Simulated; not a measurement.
**The (110) face of zinc-blende AlP (22-atom slab): surface electronic structure**

Aim: the bands that angle-resolved photoemission would see on the (110) face of zinc-blende AlP (22-atom slab), and the vacuum level.

Main program and level: unnamed code; DFT, PBEsol, plane-wave PAW, scalar-relativistic; PAW set soft_1.

## (1) The structure

The cell holds 22 atoms: 11 P and 11 Al. Cell: a = 3.863 Å, b = 5.463 Å, c = 33.615 Å, α = 90.0°, β = 90.0°, γ = 90.0°. It derives from AlP. How the cell was made: stoichiometric; both faces alike; atomic planes: 11. Regions: L1, 2 atoms (1 Al and 1 P); L2, 2 atoms (1 Al and 1 P); L3, 2 atoms (1 Al and 1 P); mid, 2 atoms (1 Al and 1 P); rest, 14 atoms (7 Al and 7 P). Vacuum lies along c.

## (2) Relaxation

The cut or typed positions aren't at rest, and spectra shift with geometry, so the relaxation comes first. 10 atoms are held to stand for the bulk.

Input file input.yaml:

```yaml
crystal:
  lattice:
    - [3.8629243456, 0.0, 0.0]
    - [0.0, 5.463, 0.0]
    - [0.0, 0.0, 33.6146217281]
  atoms:
    - { symbol: P, position: [0.5, 0.25, 0.791757288] }
    - { symbol: Al, position: [0.0, 0.0, 0.779857704] }
    - { symbol: Al, position: [0.5, 0.5, 0.729835955] }
    - { symbol: P, position: [1.0, 0.75, 0.729835955] }
    - { symbol: Al, position: [0.0, 0.0, 0.672376966] }
    - { symbol: P, position: [0.5, 0.25, 0.672376966] }
    - { symbol: Al, position: [0.5, 0.5, 0.614917978] }
    - { symbol: P, position: [1.0, 0.75, 0.614917978] }
    - { symbol: Al, position: [0.0, 0.0, 0.557458989] }
    - { symbol: P, position: [0.5, 0.25, 0.557458989] }
    - { symbol: Al, position: [0.5, 0.5, 0.5] }
    - { symbol: P, position: [1.0, 0.75, 0.5] }
    - { symbol: Al, position: [0.0, 0.0, 0.442541011] }
    - { symbol: P, position: [0.5, 0.25, 0.442541011] }
    - { symbol: Al, position: [0.5, 0.5, 0.385082022] }
    - { symbol: P, position: [1.0, 0.75, 0.385082022] }
    - { symbol: Al, position: [0.0, 0.0, 0.327623034] }
    - { symbol: P, position: [0.5, 0.25, 0.327623034] }
    - { symbol: Al, position: [0.5, 0.5, 0.270164045] }
    - { symbol: P, position: [1.0, 0.75, 0.270164045] }
    - { symbol: Al, position: [0.0, 0.0, 0.220142296] }
    - { symbol: P, position: [0.5, 0.25, 0.208242712] }
kpoints:
  mp_grid: { grid: [6, 4, 1] }
scf:
  occupations: { method: fermi_dirac, width: 0.02 }
  n_extra_bands: 17
hamiltonian:
  xc: pbesol
  pseudopotentials: { kind: paw, paw: { folder: soft_1 }, xc_functional: pbe }
output:
  forces: true
  write_potential: true
  volumetric_format: []
relax:
  f_tol: 0.03
  max_steps: 45
  constraints: [{ sites: [6, 7, 8, 9, 10, 11, 12, 13, 14, 15] }]
```

Launch:

```console
> dft run input.yaml --threads 4 --pin off --max-ram 11264MiB --backend cpu --events-out ev --progress --plain --runs-dir out
```

Numbers of over 12 decimals in the logs are rounded to 6 here.

The log of the run:

```text
scf.n_extra_bands = 17 over 44 filled bands (N_el = 88.0): the run solves 61 bands
Engine: dft, x86_64-unknown-linux-gnu
Pseudopotentials: kind: paw
Pseudopotential: P, paw, valence charge 5, recommended cutoff 420 eV (normal), soft_1/P.paw
Pseudopotential: Al, paw, valence charge 3, recommended cutoff 420 eV (normal), soft_1/Al.paw
Functional definition: PBEsol
  exchange = pbesol_x
  correlation = pbesol_c
Crystal: 22 atoms, lattice volume = 709.375 Å³
Basis set: ecut = 420 eV, 13927 PW (Γ), exchange–correlation on 54×80×450 points (8 copies of the dense FFT grid, shifted against one another)
Bands: 61, of which v1, the nominal top of the filled ones, is band 44 counted from 1 (43 counted from 0)
Symmetry: 4 space group operations
Space group: Pmm2 (ITA 25), of the structure as read, at distance tolerance 8.9e-5 Å
k-points: 12 of 24 (time reversal used)
Non-local potential: P, projectors of the file, l = 0: 2, l = 1: 2, l = 2: 1
Non-local potential: Al, projectors of the file, l = 0: 2, l = 1: 2, l = 2: 1
PAW form: soft (Blöchl's): semilocal exchange-correlation on the pseudo side does not see the compensation charge
PAW frozen core: P, regenerated for the run's functional, and the local potential with it (the file was generated under x = pbe(κ = 0.804, μ = 0.219515), c = pbe(β = 0.066725))
PAW frozen core: Al, regenerated for the run's functional, and the local potential with it (the file was generated under x = pbe(κ = 0.804, μ = 0.219515), c = pbe(β = 0.066725))
PAW one-centre angular grid: P, 110 points (default); XC on 64 Gauss nodes
PAW one-centre angular grid: Al, 110 points (default); XC on 64 Gauss nodes
Initial density: superposition of atomic densities (neutral atoms: chi_scale 0, normalization atom)
Initial wavefunctions: pseudopotential atomic-orbital guess
Functional: x = pbesol(κ = 0.804, μ = 0.123457), c = pbesol(β = 0.046)
SCF iter   1: F=—  HF=-13924.587504 eV  |F-HF|=—  |Δ(HF+E_count)|=         —  Δρ=3.80e-2  dr2=1.59e1  ethr=3.10e-3  ⟨swp⟩=10.4  Hψ=4523  notcnv=0  defer=16
preconditioner: auto → Resta (q_TF=auto, 1.927 Å⁻¹)  ε∞=3.5  [insulator: Δε(μ)=1.966 eV  Ē_g=8.257 eV  σ=0.020 eV  W_gap=1.00  n_scr=76 (ndim 8)  ℏωp=13.1 eV  f_vac=0.308  D(μ)=0.00/eV (n_scr^D=0)  ε∞_Penn≈3.5  vacuum switching on, ρ_ref=4.9e-3 e/Å³]
SCF iter   2: F=—  HF=-13920.183235 eV  |F-HF|=—  |Δ(HF+E_count)|=    4.40e0  Δρ=1.82e-2  dr2=2.83e0  ethr=3.10e-3  ⟨swp⟩=3.0  Hψ=1517  notcnv=0  defer=130
SCF iter   3: F=—  HF=-13919.403799 eV  |F-HF|=—  |Δ(HF+E_count)|=   7.79e-1  Δρ=3.98e-3  dr2=1.97e-1  ethr=3.10e-3  ⟨swp⟩=4.2  Hψ=1211  notcnv=0  defer=130
SCF iter   4: F=—  HF=-13919.403156 eV  |F-HF|=—  |Δ(HF+E_count)|=   6.43e-4  Δρ=1.35e-3  dr2=1.05e-1  ethr=2.24e-4  ⟨swp⟩=4.3  Hψ=1284  notcnv=0  defer=130
SCF iter   5: F=—  HF=-13919.394177 eV  |F-HF|=—  |Δ(HF+E_count)|=   8.98e-3  Δρ=4.79e-4  dr2=2.86e-3  ethr=1.20e-4  ⟨swp⟩=3.9  Hψ=955  notcnv=0  defer=130
SCF iter   6: F=—  HF=-13919.395819 eV  |F-HF|=—  |Δ(HF+E_count)|=   1.64e-3  Δρ=1.88e-4  dr2=7.20e-4  ethr=3.25e-6  ⟨swp⟩=2.2  Hψ=1457  notcnv=0  defer=130
SCF iter   7: F=—  HF=-13919.396066 eV  |F-HF|=—  |Δ(HF+E_count)|=   2.47e-4  Δρ=4.98e-5  dr2=6.66e-5  ethr=8.18e-7  ⟨swp⟩=2.0  Hψ=881  notcnv=0  defer=130
SCF iter   8: F=-13919.396086 eV  HF=-13919.396086 eV  |F-HF|=1.62e-7  |Δ(HF+E_count)|=   2.03e-5  Δρ=1.61e-5  dr2=6.26e-6  ethr=2.56e-8  ⟨swp⟩=14.1  Hψ=7504  notcnv=0
SCF 1 converged in 8 iterations: F = -13919.396086 eV  dr2 = 6.26e-6
  greatest PAW one-centre occupation: 0.788 electrons in one spin orbital (limit 2), on the P atom at site 21 (counted from 0), in its partial waves of l = 0
relax step   1: F+E_penalty+E_count = -13919.39608611 eV  Δ(F+E_penalty+E_count) = +0.000e0 eV  max|allowed force component| = 2.865e0 eV/Å  Δτ_max = 0.0000 Å  (8 SCF iters, dr2 threshold 2.25e-5 eV, accepted)
Initial density: handed on by an earlier stage of this run
Initial wavefunctions: those handed on with the density
iter 1 solved again at ethr=2.21e-4 eV; its pass at ethr=3.10e-3 eV (dr2=1.95e-1 eV) is discarded
SCF iter   1: F=—  HF=-13920.305979 eV  |F-HF|=—  |Δ(HF+E_count)|=         —  Δρ=3.74e-3  dr2=2.06e-1  ethr=2.21e-4  ⟨swp⟩=2.1  Hψ=2950  notcnv=0  defer=119
preconditioner: auto → Resta (q_TF=auto, 1.927 Å⁻¹)  ε∞=3.8  [insulator: Δε(μ)=1.282 eV  Ē_g=7.874 eV  σ=0.020 eV  W_gap=1.00  n_scr=76 (ndim 8)  ℏωp=13.1 eV  f_vac=0.324  D(μ)=0.00/eV (n_scr^D=0)  ε∞_Penn≈3.8  vacuum switching on, ρ_ref=4.5e-3 e/Å³]
SCF iter   2: F=—  HF=-13920.278670 eV  |F-HF|=—  |Δ(HF+E_count)|=   2.73e-2  Δρ=1.88e-3  dr2=3.71e-2  ethr=2.21e-4  ⟨swp⟩=3.6  Hψ=1102  notcnv=0  defer=119
SCF iter   3: F=—  HF=-13920.281065 eV  |F-HF|=—  |Δ(HF+E_count)|=   2.39e-3  Δρ=7.21e-4  dr2=9.47e-3  ethr=4.21e-5  ⟨swp⟩=3.2  Hψ=1292  notcnv=0  defer=119
SCF iter   4: F=—  HF=-13920.282388 eV  |F-HF|=—  |Δ(HF+E_count)|=   1.32e-3  Δρ=2.77e-4  dr2=2.27e-3  ethr=1.08e-5  ⟨swp⟩=3.1  Hψ=1073  notcnv=0  defer=122
SCF iter   5: F=—  HF=-13920.282577 eV  |F-HF|=—  |Δ(HF+E_count)|=   1.89e-4  Δρ=6.46e-5  dr2=5.64e-5  ethr=2.58e-6  ⟨swp⟩=2.3  Hψ=1095  notcnv=0  defer=122
SCF iter   6: F=-13920.282636 eV  HF=-13920.282639 eV  |F-HF|=2.77e-6  |Δ(HF+E_count)|=   6.18e-5  Δρ=2.25e-5  dr2=1.25e-5  ethr=6.40e-8  ⟨swp⟩=14.3  Hψ=7639  notcnv=0
SCF 2 converged in 6 iterations: F = -13920.282636 eV  dr2 = 1.25e-5
  greatest PAW one-centre occupation: 0.790 electrons in one spin orbital (limit 2), on the P atom at site 21 (counted from 0), in its partial waves of l = 0
relax step   2: F+E_penalty+E_count = -13920.28263639 eV  Δ(F+E_penalty+E_count) = -8.866e-1 eV  max|allowed force component| = 8.906e-1 eV/Å  Δτ_max = 0.1931 Å  (6 SCF iters, dr2 threshold 1.00e-4 eV, accepted)
SCF iter   1: F=—  HF=-13920.450460 eV  |F-HF|=—  |Δ(HF+E_count)|=         —  Δρ=3.24e-3  dr2=1.22e-1  ethr=1.86e-3  ⟨swp⟩=3.9  Hψ=1908  notcnv=0  defer=122
preconditioner: auto → Resta (q_TF=auto, 1.927 Å⁻¹)  ε∞=3.7  [insulator: Δε(μ)=1.110 eV  Ē_g=7.890 eV  σ=0.020 eV  W_gap=1.00  n_scr=76 (ndim 8)  ℏωp=13.1 eV  f_vac=0.329  D(μ)=0.00/eV (n_scr^D=0)  ε∞_Penn≈3.7  vacuum switching on, ρ_ref=4.5e-3 e/Å³]
SCF iter   2: F=—  HF=-13920.436787 eV  |F-HF|=—  |Δ(HF+E_count)|=   1.37e-2  Δρ=1.67e-3  dr2=2.44e-2  ethr=1.38e-4  ⟨swp⟩=3.3  Hψ=1269  notcnv=0  defer=118
SCF iter   3: F=—  HF=-13920.442044 eV  |F-HF|=—  |Δ(HF+E_count)|=   5.26e-3  Δρ=4.30e-4  dr2=2.65e-3  ethr=2.77e-5  ⟨swp⟩=3.2  Hψ=1159  notcnv=0  defer=118
SCF iter   4: F=—  HF=-13920.443378 eV  |F-HF|=—  |Δ(HF+E_count)|=   1.33e-3  Δρ=1.77e-4  dr2=1.72e-3  ethr=3.01e-6  ⟨swp⟩=2.0  Hψ=1146  notcnv=0  defer=118
SCF iter   5: F=—  HF=-13920.443337 eV  |F-HF|=—  |Δ(HF+E_count)|=   4.06e-5  Δρ=6.52e-5  dr2=1.34e-4  ethr=1.95e-6  ⟨swp⟩=2.0  Hψ=841  notcnv=0  defer=118
SCF iter   6: F=-13920.443364 eV  HF=-13920.443359 eV  |F-HF|=5.12e-6  |Δ(HF+E_count)|=   2.15e-5  Δρ=2.40e-5  dr2=9.73e-6  ethr=5.63e-8  ⟨swp⟩=12.3  Hψ=7149  notcnv=0
SCF 3 converged in 6 iterations: F = -13920.443364 eV  dr2 = 9.73e-6
  greatest PAW one-centre occupation: 0.792 electrons in one spin orbital (limit 2), on the P atom at site 21 (counted from 0), in its partial waves of l = 0
relax step   3: F+E_penalty+E_count = -13920.44336385 eV  Δ(F+E_penalty+E_count) = -1.607e-1 eV  max|allowed force component| = 1.376e-1 eV/Å  Δτ_max = 0.1939 Å  (6 SCF iters, dr2 threshold 4.96e-5 eV, accepted)
SCF iter   1: F=—  HF=-13920.462869 eV  |F-HF|=—  |Δ(HF+E_count)|=         —  Δρ=2.38e-3  dr2=3.92e-2  ethr=5.20e-4  ⟨swp⟩=4.6  Hψ=1963  notcnv=0  defer=118
preconditioner: auto → Resta (q_TF=auto, 1.927 Å⁻¹)  ε∞=3.8  [insulator: Δε(μ)=1.070 eV  Ē_g=7.881 eV  σ=0.020 eV  W_gap=1.00  n_scr=76 (ndim 8)  ℏωp=13.1 eV  f_vac=0.327  D(μ)=0.00/eV (n_scr^D=0)  ε∞_Penn≈3.8  vacuum switching on, ρ_ref=4.5e-3 e/Å³]
SCF iter   2: F=—  HF=-13920.456111 eV  |F-HF|=—  |Δ(HF+E_count)|=   6.76e-3  Δρ=1.30e-3  dr2=1.08e-2  ethr=4.46e-5  ⟨swp⟩=2.5  Hψ=1079  notcnv=0  defer=120
SCF iter   3: F=—  HF=-13920.454551 eV  |F-HF|=—  |Δ(HF+E_count)|=   1.56e-3  Δρ=1.47e-4  dr2=3.98e-4  ethr=1.23e-5  ⟨swp⟩=2.3  Hψ=1083  notcnv=0  defer=120
SCF iter   4: F=—  HF=-13920.454299 eV  |F-HF|=—  |Δ(HF+E_count)|=   2.53e-4  Δρ=6.06e-5  dr2=1.51e-4  ethr=4.52e-7  ⟨swp⟩=2.0  Hψ=1111  notcnv=0  defer=120
SCF iter   5: F=—  HF=-13920.454296 eV  |F-HF|=—  |Δ(HF+E_count)|=   3.04e-6  Δρ=2.12e-5  dr2=1.64e-5  ethr=1.72e-7  ⟨swp⟩=2.1  Hψ=867  notcnv=0  defer=120
SCF iter   6: F=—  HF=-13920.454297 eV  |F-HF|=—  |Δ(HF+E_count)|=   1.60e-6  Δρ=8.90e-6  dr2=1.90e-6  ethr=1.87e-8  ⟨swp⟩=2.2  Hψ=979  notcnv=0  defer=120
SCF iter   7: F=-13920.454298 eV  HF=-13920.454299 eV  |F-HF|=3.80e-7  |Δ(HF+E_count)|=   1.09e-6  Δρ=4.18e-6  dr2=7.38e-7  ethr=1.34e-9  ⟨swp⟩=12.7  Hψ=6138  notcnv=0
SCF 4 converged in 7 iterations: F = -13920.454298 eV  dr2 = 7.38e-7
relax step   4: F+E_penalty+E_count = -13920.45429812 eV  Δ(F+E_penalty+E_count) = -1.093e-2 eV  max|allowed force component| = 5.481e-2 eV/Å  Δτ_max = 0.0659 Å  (7 SCF iters, dr2 threshold 1.18e-6 eV, accepted)
SCF iter   1: F=—  HF=-13920.455375 eV  |F-HF|=—  |Δ(HF+E_count)|=         —  Δρ=2.93e-4  dr2=1.29e-3  ethr=8.59e-6  ⟨swp⟩=3.2  Hψ=1658  notcnv=0  defer=118
preconditioner: auto → Resta (q_TF=auto, 1.927 Å⁻¹)  ε∞=3.8  [insulator: Δε(μ)=1.068 eV  Ē_g=7.879 eV  σ=0.020 eV  W_gap=1.00  n_scr=76 (ndim 8)  ℏωp=13.1 eV  f_vac=0.326  D(μ)=0.00/eV (n_scr^D=0)  ε∞_Penn≈3.8  vacuum switching on, ρ_ref=4.5e-3 e/Å³]
SCF iter   2: F=—  HF=-13920.455185 eV  |F-HF|=—  |Δ(HF+E_count)|=   1.90e-4  Δρ=1.49e-4  dr2=1.75e-4  ethr=1.47e-6  ⟨swp⟩=2.2  Hψ=1050  notcnv=0  defer=118
SCF iter   3: F=—  HF=-13920.455174 eV  |F-HF|=—  |Δ(HF+E_count)|=   1.15e-5  Δρ=6.66e-5  dr2=3.24e-5  ethr=1.99e-7  ⟨swp⟩=2.3  Hψ=955  notcnv=0  defer=118
SCF iter   4: F=—  HF=-13920.454934 eV  |F-HF|=—  |Δ(HF+E_count)|=   2.40e-4  Δρ=1.46e-5  dr2=5.67e-6  ethr=3.69e-8  ⟨swp⟩=2.5  Hψ=1040  notcnv=0  defer=118
SCF iter   5: F=—  HF=-13920.454934 eV  |F-HF|=—  |Δ(HF+E_count)|=   8.96e-8  Δρ=4.40e-6  dr2=3.43e-7  ethr=6.44e-9  ⟨swp⟩=2.1  Hψ=934  notcnv=0  defer=118
SCF iter   6: F=-13920.454934 eV  HF=-13920.454934 eV  |F-HF|=1.98e-8  |Δ(HF+E_count)|=   1.80e-7  Δρ=1.75e-6  dr2=9.42e-8  ethr=1.14e-10  ⟨swp⟩=11.8  Hψ=5684  notcnv=0
SCF 5 converged in 6 iterations: F = -13920.454934 eV  dr2 = 9.42e-8
relax step   5: F+E_penalty+E_count = -13920.45493388 eV  Δ(F+E_penalty+E_count) = -6.358e-4 eV  max|allowed force component| = 3.355e-2 eV/Å  Δτ_max = 0.0114 Å  (6 SCF iters, accepted)
SCF iter   1: F=—  HF=-13920.455334 eV  |F-HF|=—  |Δ(HF+E_count)|=         —  Δρ=7.46e-5  dr2=1.58e-4  ethr=7.81e-7  ⟨swp⟩=2.0  Hψ=1556  notcnv=0  defer=118
preconditioner: auto → Resta (q_TF=auto, 1.927 Å⁻¹)  ε∞=3.8  [insulator: Δε(μ)=1.061 eV  Ē_g=7.879 eV  σ=0.020 eV  W_gap=1.00  n_scr=76 (ndim 8)  ℏωp=13.1 eV  f_vac=0.326  D(μ)=0.00/eV (n_scr^D=0)  ε∞_Penn≈3.8  vacuum switching on, ρ_ref=4.5e-3 e/Å³]
SCF iter   2: F=—  HF=-13920.455309 eV  |F-HF|=—  |Δ(HF+E_count)|=   2.55e-5  Δρ=3.57e-5  dr2=1.27e-5  ethr=1.79e-7  ⟨swp⟩=2.2  Hψ=985  notcnv=0  defer=118
SCF iter   3: F=—  HF=-13920.455065 eV  |F-HF|=—  |Δ(HF+E_count)|=   2.44e-4  Δρ=1.65e-5  dr2=2.41e-6  ethr=1.45e-8  ⟨swp⟩=2.4  Hψ=1060  notcnv=0  defer=118
SCF iter   4: F=—  HF=-13920.455065 eV  |F-HF|=—  |Δ(HF+E_count)|=   1.37e-7  Δρ=5.65e-6  dr2=3.30e-7  ethr=2.74e-9  ⟨swp⟩=2.2  Hψ=881  notcnv=0  defer=118
SCF iter   5: F=-13920.455065 eV  HF=-13920.455065 eV  |F-HF|=1.23e-8  |Δ(HF+E_count)|=   1.56e-8  Δρ=1.17e-6  dr2=3.51e-8  ethr=1.14e-10  ⟨swp⟩=11.2  Hψ=5494  notcnv=0
SCF 6 converged in 5 iterations: F = -13920.455065 eV  dr2 = 3.51e-8
relax step   6: F+E_penalty+E_count = -13920.45506452 eV  Δ(F+E_penalty+E_count) = -1.306e-4 eV  max|allowed force component| = 1.150e-3 eV/Å  Δτ_max = 0.0027 Å  (5 SCF iters, accepted)
NSCF: frozen V_eff on 12 k-points
the band table was solved once a step of the walk had ended and its energy, with any forces and stress, was formed, with the checks that follow a solve (5451 applications of the Hamiltonian). They found nothing against the state; the energy, forces and stress were not computed again (output.eigenvalues in the input reference)
WARN: The output density's exchange-correlation potential varies sharply where the density is thin. Do not read a vacuum level from v_tot or v_xc, or from such a field of the output density. On a cell that repeats whose density bears no net charge and no dipole along the vacuum's axis use v_es (v_loc + v_h of the components); under efield.dipole_correction with no amplitude use v_es + v_field, which holds any externa [...]
SCF converged after 5 iterations
Free energy (F): -13920.455065 eV
Harris-Foulkes:  -13920.455065 eV  (|F-HF|=1.23e-8)
Internal energy: -13920.455065 eV  (E = F + TS)
E sigma→0 (E₀):  -13920.455065 eV
Fermi energy:    1.572422 eV
--- Per-component energies (eV) ---
  E_band       = -290.982451
  E_kinetic    = 1003.423326
  E_local      = -26141.224565  (includes V_loc(G=0)·N_el)
  E_nonlocal   = 471.325054
  E_hartree    = 12744.895541
  E_xc         = -1202.715548
  E_vxc        = -990.914609  (∫ρ·V_xc dr)
  E_paw        = -11000.702006  (= ΣΔE_a)
  E_vpaw       = -123.406959  (= ΣTr[D̂ρ^β])
  E_aug_tail   = -0.000028  (compensation charges beyond the density's cutoff)
  E_ewald      = 10203.825574
  E_core_change = 0.717587  (= ΣΔE_core)
  E_smearing   = -0.000000  (= −TS)
  E_closure    = -0.000000  (closes the sum)
  Σ components = -13920.455065   (vs F -13920.455065, Δ=0.00e0)
--- Forces (eV/Å), atoms counted from 1 ---
  atom   1  P      0.00000000     0.00068722    -0.00082867
  atom   2  Al     0.00000000    -0.00026194     0.00014484
  atom   3  Al    -0.00000000     0.00068830     0.00115011
  atom   4  P      0.00000000    -0.00049122     0.00032623
  atom   5  Al     0.00000000    -0.00072390    -0.00086650
  atom   6  P      0.00000000    -0.00052016    -0.00019690
  atom   7  Al     0.00000000    -0.01792203     0.09364316
  atom   8  P      0.00000000     0.01780019    -0.05851880
  atom   9  Al     0.00000000    -0.00508781     0.00577630
  atom  10  P      0.00000000     0.00264237     0.00415832
  atom  11  Al     0.00000000     0.00592929     0.00000000
  atom  12  P      0.00000000     0.00042795     0.00000000
  atom  13  Al     0.00000000    -0.00508781    -0.00577630
  atom  14  P      0.00000000     0.00264237    -0.00415832
  atom  15  Al     0.00000000    -0.01792203    -0.09364316
  atom  16  P      0.00000000     0.01780019     0.05851880
  atom  17  Al     0.00000000    -0.00072390     0.00086650
  atom  18  P      0.00000000    -0.00052016     0.00019690
  atom  19  Al    -0.00000000     0.00068830    -0.00115011
  atom  20  P      0.00000000    -0.00049122    -0.00032623
  atom  21  Al     0.00000000    -0.00026194    -0.00014484
  atom  22  P      0.00000000     0.00068722     0.00082867
  max |Σ_I F_I| component: 2.08e-5 eV/Å
--- Band table (eV; the first three rows and the last of 12) ---
  k-point 0: bands = [... 40 lower, 0.9138, 0.9636, 1.0142, 1.0373, 2.5970, 2.8397, 3.1614, 3.5301, ... 13 higher]
  k-point 1: bands = [... 40 lower, 0.6232, 0.6265, 0.7845, 0.8268, 2.9583, 3.1834, 3.5036, 3.8538, ... 13 higher]
  k-point 2: bands = [... 40 lower, 0.3176, 0.3350, 0.6436, 0.6657, 3.4932, 3.5874, 3.8454, 3.9486, ... 13 higher]
  k-point 11: bands = [... 40 lower, 0.2222, 0.2519, 0.6573, 0.7305, 3.2439, 3.3609, 3.9972, 4.2768, ... 13 higher]
--- Relaxed structure (6 steps of the walk, 6 accepted, 0 SCFs on fresh bases) ---
  F+E_penalty+E_count = -13920.45506452 eV   max|allowed force component| = 1.150e-3 eV/Å
  atoms:
    - { symbol: P, position: [0.5, 0.277996, 0.793225] }
    - { symbol: Al, position: [0, 0.075335, 0.773945] }
    - { symbol: Al, position: [0.5, 0.496971, 0.732660] }
    - { symbol: P, position: [1.0, 0.747771, 0.729573] }
    - { symbol: Al, position: [0, 0.00202418, 0.671964] }
    - { symbol: P, position: [0.5, 0.254752, 0.673182] }
    - { symbol: Al, position: [0.5, 0.5, 0.614917978] }
    - { symbol: P, position: [1.0, 0.75, 0.614917978] }
    - { symbol: Al, position: [0.0, 0.0, 0.557459] }
    - { symbol: P, position: [0.5, 0.25, 0.557459] }
    - { symbol: Al, position: [0.5, 0.5, 0.5] }
    - { symbol: P, position: [1.0, 0.75, 0.5] }
    - { symbol: Al, position: [0.0, 0.0, 0.442541] }
    - { symbol: P, position: [0.5, 0.25, 0.442541] }
    - { symbol: Al, position: [0.5, 0.5, 0.385082022] }
    - { symbol: P, position: [1.0, 0.75, 0.385082022] }
    - { symbol: Al, position: [0, 0.00202418, 0.328036] }
    - { symbol: P, position: [0.5, 0.254752, 0.326818] }
    - { symbol: Al, position: [0.5, 0.496971, 0.267340] }
    - { symbol: P, position: [1.0, 0.747771, 0.270427] }
    - { symbol: Al, position: [0.0, 0.075335, 0.226055] }
    - { symbol: P, position: [0.5, 0.277996, 0.206775] }
```

Run time: 2 min. Hardware: 4 threads of Intel Xeon at 2.50GHz (Skylake/Cascade Lake), shared host; peak memory 1.3 GiB; 7.3 min of CPU time.

The steps of the relaxation:

| step | energy less that of the first step (eV) | largest force component (eV/Å) |
| --- | --- | --- |
| 1 | 0.0000 | 2.8649 |
| 2 | -0.8865 | 0.8906 |
| 3 | -1.0473 | 0.1376 |
| 4 | -1.0582 | 0.0548 |
| 5 | -1.0588 | 0.0336 |
| 6 | -1.0590 | 0.0011 |

Forces are held to the 4 operations that the run works with; a distortion that breaks them can't arise in this run.

The atoms that moved most (Å):

| atom | dx | dy | dz | length |
| --- | --- | --- | --- | --- |
| Al2 | 0.000 | 0.412 | -0.199 | 0.457 |
| Al21 | 0.000 | 0.412 | 0.199 | 0.457 |
| P1 | 0.000 | 0.153 | 0.049 | 0.161 |
| P22 | 0.000 | 0.153 | -0.049 | 0.161 |
| Al3 | 0.000 | -0.017 | 0.095 | 0.096 |
| Al19 | 0.000 | -0.017 | -0.095 | 0.096 |
| P18 | 0.000 | 0.026 | -0.027 | 0.037 |
| P6 | 0.000 | 0.026 | 0.027 | 0.037 |

A gap read on the k-mesh alone can miss the band edges.

Numbers from this step:

* free energy: -13920.4551 eV
* Fermi energy: 1.572 eV
* symmetry operations: 4
* gap on the k-mesh: 1.064 eV
* ionisation potential, upper face: 5.721 eV
* upper vacuum level less the lowest empty level (Kohn–Sham affinity): 4.657 eV
* ionisation potential, lower face: 5.721 eV

The relaxation ends 48 meV an atom lower, with a largest force component of 0.0011 eV/Å on the free atoms.

(Part 1 of 3 ends here.)

[Logs are printed without paths, hosts, clocks, repeated set-up lines and the standing remarks that a program may print on its own settings, such as how far it seeks lower states.]

[Hosts, paths, dates, database ids (printed as entryN), source tags and the programs' standing remarks are cut or masked in the printed files.]

[Maps of the electrostatic potential energy from the program leave out the sawtooth potential of an applied field or a dipole correction, so their vacuum need not be flat; work functions include it.]
